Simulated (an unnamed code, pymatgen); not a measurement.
**Powder pattern of Cs2SrSi2**

Space group I4/mmm (no. 139), a = 4.8004 Å, c = 15.5928 Å.

```
site  atom    x    y       z
  4d    Cs  1/2    0     1/4
  2a    Sr    0    0       0
  4e    Si  1/2  1/2  0.0720
```

The structure is made up (other elements in a known structure type) and was relaxed with DFT (PBEsol) in that symmetry; it need not be stable.

Q: Which lines appear with Mo Kα1 X-rays, λ = 0.7093 Å between 1° and 30°, and how strong are they (lines of intensity 0.5 or more; isotropic B of 1.2 Å² (Cs), 1.49 Å² (Sr) and 1.93 Å² (Si))?

```tsv
2θ (°)	d (Å)	I	hkl
5.214	7.7964	25.2	002
8.867	4.5879	2.0	101
10.440	3.8982	33.6	004
11.544	3.5265	5.3	103
11.994	3.3944	5.5	110
13.086	3.1122	100.0	112
15.588	2.6152	6.5	105
15.687	2.5988	5.2	006
15.927	2.5599	13.6	114
16.994	2.4002	26.8	200
17.787	2.2940	5.5	202
19.198	2.1268	0.7	211
19.793	2.0635	18.6	116
19.985	2.0439	22.8	204
20.218	2.0206	3.9	107
20.592	1.9842	2.1	213
20.967	1.9491	3.9	008
23.139	1.7683	3.7	215
23.207	1.7632	6.3	206
24.123	1.6972	9.0	220
24.223	1.6903	5.4	118
24.697	1.6584	2.1	222
25.139	1.6296	1.4	109
26.293	1.5593	0.7	0 0 10
26.348	1.5561	9.3	224
26.527	1.5458	3.1	217
27.021	1.5180	1.2	310
27.112	1.5131	6.8	208
27.538	1.4901	20.6	312
28.850	1.4237	0.8	305
28.905	1.4210	3.0	226
28.990	1.4169	6.8	1 1 10
29.039	1.4146	4.2	314
```

The strongest lines are 112 at 13.09°, 004 at 10.44° and 200 at 16.99°. These are simulated lines (pymatgen; kinematic powder X-ray diffraction, neutral independent atoms without anomalous dispersion, Lorentz-polarisation factor of an unpolarised beam without monochromator).

Intensity goes as |F|² × multiplicity × Lorentz-polarisation factor, with F = Σ f exp(−B s²) × Σ exp 2πi(hx + ky + lz) over the elements, s = sin θ/λ (f in electrons):

| hkl | s (Å⁻¹) | Cs: f·T × phase sum | Sr: f·T × phase sum | Si: f·T × phase sum | abs F | m | LP | I |
| --- | --- | --- | --- | --- | --- | --- | --- | --- |
| 112 | 0.161 | 45.14 × (4.00) | 30.53 × (2.00) | 10.01 × (2.47) | 266.4 | 8 | 151.1 | 100.0 |
| 006 | 0.192 | 42.39 × (-4.00) | 28.67 × (2.00) | 9.15 × (-3.64) | 145.5 | 2 | 104.4 | 5.2 |
| 116 | 0.242 | 38.29 × (4.00) | 25.75 × (2.00) | 8.00 × (-3.64) | 175.5 | 8 | 64.8 | 18.6 |

For 112, |F| is 95 % of what all atoms in phase would give; for 006 it is 55 %.

Predict the lines for neutrons of λ = 1.494 Å, 10° to 50° (lines of intensity 0.1 or more), with no thermal factor.

| 2θ (°) | d (Å) | I | hkl |
| --- | --- | --- | --- |
| 10.996 | 7.7964 | 0.5 | 002 |
| 22.095 | 3.8982 | 18.6 | 004 |
| 24.459 | 3.5265 | 6.7 | 103 |
| 25.426 | 3.3944 | 2.2 | 110 |
| 27.775 | 3.1122 | 100.0 | 112 |
| 33.194 | 2.6152 | 20.5 | 105 |
| 33.410 | 2.5988 | 4.3 | 006 |
| 33.932 | 2.5599 | 4.3 | 114 |
| 36.266 | 2.4002 | 39.3 | 200 |
| 38.008 | 2.2940 | 0.2 | 202 |
| 42.447 | 2.0635 | 9.2 | 116 |
| 42.875 | 2.0439 | 21.5 | 204 |
| 43.393 | 2.0206 | 19.6 | 107 |
| 44.230 | 1.9842 | 4.5 | 213 |
| 45.071 | 1.9491 | 2.1 | 008 |
| 49.977 | 1.7683 | 19.8 | 215 |

The strongest lines are 112 at 27.77°, 200 at 36.27° and 204 at 42.88°. Calculated with pymatgen: kinematic powder neutron diffraction, constant wavelength, bound coherent scattering lengths of natural elements, Lorentz factor 1/(sin² θ cos θ), nuclear scattering alone.

Scattering powers: Cs Z = 55, b = 5.42 fm, Sr Z = 38, b = 7.02 fm and Si Z = 14, b = 4.1491 fm.

Run times and hardware (Cs2SrSi2), all on 4 threads of Intel Xeon Platinum 8488C (Sapphire Rapids), shared host:

| program | run | level | atoms | k-mesh | cutoff | wall time |
| --- | --- | --- | --- | --- | --- | --- |
| pymatgen | X-ray powder pattern | – | – | – | – | 1.1 s |
| pymatgen | neutron powder pattern | – | – | – | – | 1.3 s |
| unnamed code | cell relaxation | PBEsol | 5 | 7×7×7 | 420 eV | 26 s |

[Logs are printed without paths, hosts, clocks, repeated set-up lines and the standing remarks that a program may print on its own settings, such as how far it seeks lower states.]

[A formula made up here can match a known compound.]
